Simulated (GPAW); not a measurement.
**Parallel or opposed? Co layers across Re(0001)**

How does the coupling of two Co films through Re change with the thickness of the spacer?

Calculated with GPAW 26.7.0; PBE; plane waves with GPAW's PAW setups, scalar-relativistic.

### Step 1. Starting point

The cell holds 5 atoms: 4 Co and 1 Re. Cell: a = 2.761 Å, b = 2.761 Å, c = 19.271 Å, α = 90.0°, β = 90.0°, γ = 120.0°. Model film: ideal sites on the in-plane mesh of the substrate or spacer, layer spacings from atomic volumes, unrelaxed, 12 Å of vacuum. Vacuum lies along c.

This is the thinnest of the films shown.

### Step 2. The first case, n = 1

This run shows input and output; the others differ in the layers and in the signs of the starting moments.

order1.py reads:

```python
import json
import numpy as np
from ase import Atoms
from ase.parallel import paropen, parprint
from gpaw import GPAW

atoms = Atoms(['Co', 'Co', 'Re', 'Co', 'Co'],
    cell=[[2.761, 0.0, 0.0],
         [-1.3805, 2.391096, 0.0],
         [0.0, 0.0, 19.270726]],
    scaled_positions=[[0.0, 0.0, 0.311353],
         [0.333333, 0.666667, 0.398602],
         [0.0, 0.0, 0.5],
         [0.333333, 0.666667, 0.601398],
         [0.0, 0.0, 0.688647]],
    pbc=True,
    magmoms=[1.8, 1.8, 0.0, 1.8, 1.8])
atoms.calc = GPAW(mode={'name': 'pw', 'ecut': 450},
    xc='PBE',
    kpts={'size': (20, 20, 1), 'gamma': True},
    occupations={'name': 'fermi-dirac', 'width': 0.05},
    convergence={'density': 1e-05, 'energy': 1e-05},
    maxiter=200,
    mixer={'name': 'pulay', 'beta': 0.03, 'nmaxold': 8, 'weight': 100},
    symmetry={'tolerance': 1e-4},
    txt='order1.txt')
e = atoms.get_potential_energy(force_consistent=True)
res = {'free_energy': e, 'energy_sigma0': atoms.get_potential_energy(), 'fermi_energy': atoms.calc.get_fermi_level()}
res['moments'] = atoms.get_magnetic_moments().tolist()
res['total'] = atoms.get_magnetic_moment()
parprint('site moments (muB):', np.round(res['moments'], 3))
parprint(f"total moment: {res['total']:.3f} muB")
parprint(f'free energy: {e:.6f} eV')
atoms.calc.write('order1.gpw')
with paropen('results.json', 'w') as f:
    json.dump(res, f)
```

Command:

```console
OMP_NUM_THREADS=1 mpirun -n 4 gpaw python order1.py > order1.log
```

Numbers of over 12 decimals in the logs are rounded to 6 here.

Output:

```text
site moments (muB): [ 1.869  1.266 -0.135  1.266  1.869]
total moment: 6.063 muB
free energy: -41.156348 eV

--- order1.txt ---
Input parameters:
  mode=PW(ecut=450),
  convergence={'density': 1e-05, 'energy': 1e-05},
  kpts=MonkhorstPack(size=(20, 20, 1), gamma=True),
  maxiter=200,
  mixer=Pulay(name='pulay', nmaxold=8, beta=0.03, weight=100, sigma=0.015, g_ss=None),
  occupations=Occupations(name='fermi-dirac', width=0.05),
  symmetry=Symmetry(tolerance=0.0001),
  xc=XC(name='PBE')

Diagonalizing LCAO Hamiltonian
Converting LCAO to pw mode

       Co

        Co

       Re
        Co

       Co

Atoms  # Å, Bohr magnetons
|   | symbol |         x |        y |         z |    initial magnetic moments |
|---|--------|-----------|----------|-----------|-----------------------------|
| 0 |     Co |  0.000000 | 0.000000 |  5.999998 | ( 0.0000,  0.0000,  1.8000) |
| 1 |     Co | -0.000001 | 1.594065 |  7.681350 | ( 0.0000,  0.0000,  1.8000) |
| 2 |     Re |  0.000000 | 0.000000 |  9.635363 | ( 0.0000,  0.0000,  0.0000) |
| 3 |     Co | -0.000001 | 1.594065 | 11.589376 | ( 0.0000,  0.0000,  1.8000) |
| 4 |     Co |  0.000000 | 0.000000 | 13.270728 | ( 0.0000,  0.0000,  1.8000) |

Number of symmetries: 12

BZ-sampling:
  Number of BZ points: 400
  Number of IBZ points: 44

  Monkhorst-Pack size: [20, 20, 1]
  Monkhorst-Pack shift: [0.025, 0.025, 0.0]

Plane wave coefficients: 2782
Cutoff: 450.000000 eV

Spin-components: 2 (collinear spins)
Bands:           38
Projectors:      30
Spin-degeneracy: 1
Datatype:        complex128

Parallelization:
  kpt:    4
  domain: 1
  band:   1

Density:
  Valence electrons: 49.0
  Components: 2
  Grid points: [14 14 96]
  Charge: 0.0  # |e|

Potential:
  Grid points: [14 14 96]

[... setups left out ...]
Reference energy: -605298.395139  # eV

convergence criteria:
- Maximum integral of absolute [dens]ity change: 1e-05 electrons / valence electron
- Maximum [total energy] change in last 3 cyles: 1e-05 eV / valence electron
- Maximum integral of absolute [eigenst]ate change: 4e-08 eV^2 / valence electron
maximum number of iterations: 200

SCF iterations
|iter     |      energy | eigst |  dens |  magmom |
|---------|-------------|-------|-------|---------|
|iter:   1|       0s |  -42.710178 | +0.34 |       |  +7.2102|
|iter:   2|       3s |  -42.129497 | -1.27 | -0.91 |  +7.1607|
|iter:   3|       6s |  -41.551060 | -1.86 | -1.00 |  +7.0819|
|iter:   4|       9s |  -41.391258 | -2.53 | -1.10 |  +7.0464|
|iter:   5|      11s |  -40.993224 | -1.22 | -1.13 |  +6.8274|
|iter:   6|      14s |  -40.998854 | -2.48 | -1.31 |  +6.8280|
|iter:   7|      17s |  -41.003957 | -3.15 | -1.31 |  +6.8135|
|iter:   8|      19s |  -41.141499 | -1.64 | -1.31 |  +6.6634|
|iter:   9|      22s |  -41.203896 | -1.72 | -1.36 |  +6.4162|
|iter:  10|      25s |  -41.099105 | -1.20 | -1.48 |  +6.3924|
[... 45 iterations left out ...]
|iter:  56|     131s |  -41.130295c| -8.77c| -4.53 |  +6.0639|
|iter:  57|     133s |  -41.130295c| -8.86c| -4.53 |  +6.0638|
|iter:  58|     134s |  -41.130297c| -7.98c| -4.55 |  +6.0633|
|iter:  59|     135s |  -41.130297c| -8.23c| -4.77 |  +6.0632|
|iter:  60|     137s |  -41.130297c| -8.55c| -4.80 |  +6.0631|
|iter:  61|     138s |  -41.130297c| -8.57c| -4.84 |  +6.0629|
|iter:  62|     139s |  -41.130298c| -8.24c| -4.86 |  +6.0628|
|iter:  63|     141s |  -41.130298c| -8.59c| -4.98 |  +6.0628|
|iter:  64|     142s |  -41.130298c| -8.97c| -4.99 |  +6.0628|
|iter:  65|     143s |  -41.130298c| -8.53c| -5.04c|  +6.0627|

Converged in 65 steps
Energy contributions relative to reference atoms: (reference = -605298.395139)

Energy contributions:
  Kinetic:          36.681341
  Coulomb:         -32.662752
  Zero:              1.030035
  External:          0.000000
  Xc:              -46.152873
  Entropy:          -0.052099
  Spinorbit:         0.000000
  ----------------------------
  Free energy:     -41.156348
  Extrapolated:    -41.130298

dipole moment: (-16.054239, -18.853948, -0.000029)  # |e|*Ang

Total magnetic moment: (0.000000, 0.000000, 6.062739)

Local magnetic moments
|        x |        y |         z |
|----------|----------|-----------|
| 0.000000 | 0.000000 |  1.869041 |  # Co   0
| 0.000000 | 0.000000 |  1.265661 |  # Co   1
| 0.000000 | 0.000000 | -0.135072 |  # Re   2
| 0.000000 | 0.000000 |  1.265661 |  # Co   3
| 0.000000 | 0.000000 |  1.869041 |  # Co   4

Fermi level: 3.072
Eigenvalues  # (at kpt = [-0.000, -0.000, 0.000])
| band index |      eig [eV] | occ [0-1] |      eig [eV] | occ [0-1] |
|------------|---------------|-----------|---------------|-----------|
|          0 |       -38.966 |     1.000 |       -39.068 |     1.000 |
|        ... |               |           |               |           |
|         19 |         1.185 |     1.000 |         2.173 |     1.000 |
|         20 |         1.281 |     1.000 |         2.872 |     0.982 |
|         21 |         1.281 |     1.000 |         2.897 |     0.971 |
|         22 |         1.342 |     1.000 |         2.897 |     0.971 |
[...]
|         32 |         5.221 |     0.000 |         5.345 |     0.000 |
|         33 |         5.221 |     0.000 |         5.345 |     0.000 |
|         34 |         7.199 |     0.000 |         7.234 |     0.000 |
|        ... |               |           |               |           |
|         37 |        12.182 |     0.000 |        12.340 |     0.000 |

No gap
No difference between direct/indirect transitions
```

Run time: 2.5 min. Hardware: 4 MPI ranks of Intel Xeon at 2.60GHz (Ice Lake), shared host; peak memory 0.96 GiB; 10 min of CPU time.

Spin moment in the augmentation sphere by atom:

| atom | spin moment in the augmentation sphere (μB) |
| --- | --- |
| Co1 | 1.87 |
| Co2 | 1.27 |
| Re3 | -0.14 |
| Co4 | 1.27 |
| Co5 | 1.87 |

### Step 3. The series

Both alignments use one cell and one 20×20×1 mesh; energies are free energies at a smearing of 0.05 eV. With an energy per area of −J m1·m2 for the films' unit vectors, J = (E_opposed − E_parallel) / 2A; A = 6.602 Å², and 1 meV/Å² is 16.022 mJ/m².

| n | parallel (eV) | opposed (eV) | opposed less parallel (meV) | J (mJ/m²) | Co moment at the interface, parallel (μB) | largest Re moment, parallel (μB) |
| --- | --- | --- | --- | --- | --- | --- |
| 1 | -41.1563 | -41.1541 | +2.20 | +2.67 | 1.27 | -0.14 |
| 2 | -52.7317 | -52.7235 | +8.22 | +9.97 | 1.38 | -0.01 |
| 3 | -64.4373 | -64.4312 | +6.12 | +7.43 | 1.34 | -0.09 |
| 4 | -76.0624 | -76.0681 | -5.65 | -6.86 | 1.33 | -0.05 |
| 5 | -87.7308 | -87.7231 | +7.75 | +9.40 | 1.34 | -0.07 |
| 6 | -99.3644 | -99.3663 | -1.87 | -2.27 | 1.32 | -0.07 |
| 7 | -111.0154 | -111.0174 | -2.00 | -2.43 | 1.33 | -0.07 |
| 8 | -122.6612 | -122.6625 | -1.27 | -1.54 | 1.32 | -0.07 |

```
n = 5: J = +7.75 meV / (2 × 6.602 Å²) × 16.022 = +9.40 mJ/m²
```

### Step 4. Outcome

- strongest coupling: +9.97 mJ/m² at n = 2
- opposed alignment lower by over 1 meV at: n = 4, 6, 7, 8
- changes of sign among values over 1 meV: 3

The films prefer opposed alignment at n = 4, 6, 7 and 8; the coupling is strongest at n = 2 and changes sign 3 times over the thicknesses shown. Differences under about 1 meV are not resolved: mesh and smearing were not tested, and they matter more as the spacer grows. Ideal, flat, unrelaxed interfaces usually couple far more strongly than grown samples. Spin–orbit coupling and non-collinear alignments are left out. In this two-layer stacking the registry of the two films alternates with odd and even n, which can add an alternation of its own.

[Logs and program files are shortened in this print: banners, set-up blocks, solver, clock and traceback lines can be left out without a mark of their own.]

[Logs are printed without paths, hosts, clocks, repeated set-up lines and the standing remarks that a program may print on its own settings, such as how far it seeks lower states.]

[Hosts, paths, dates, database ids (printed as entryN), source tags and the programs' standing remarks are cut or masked in the printed files.]

[Where a cell is said to come from a database of computed structures, the database is the Materials Project.]
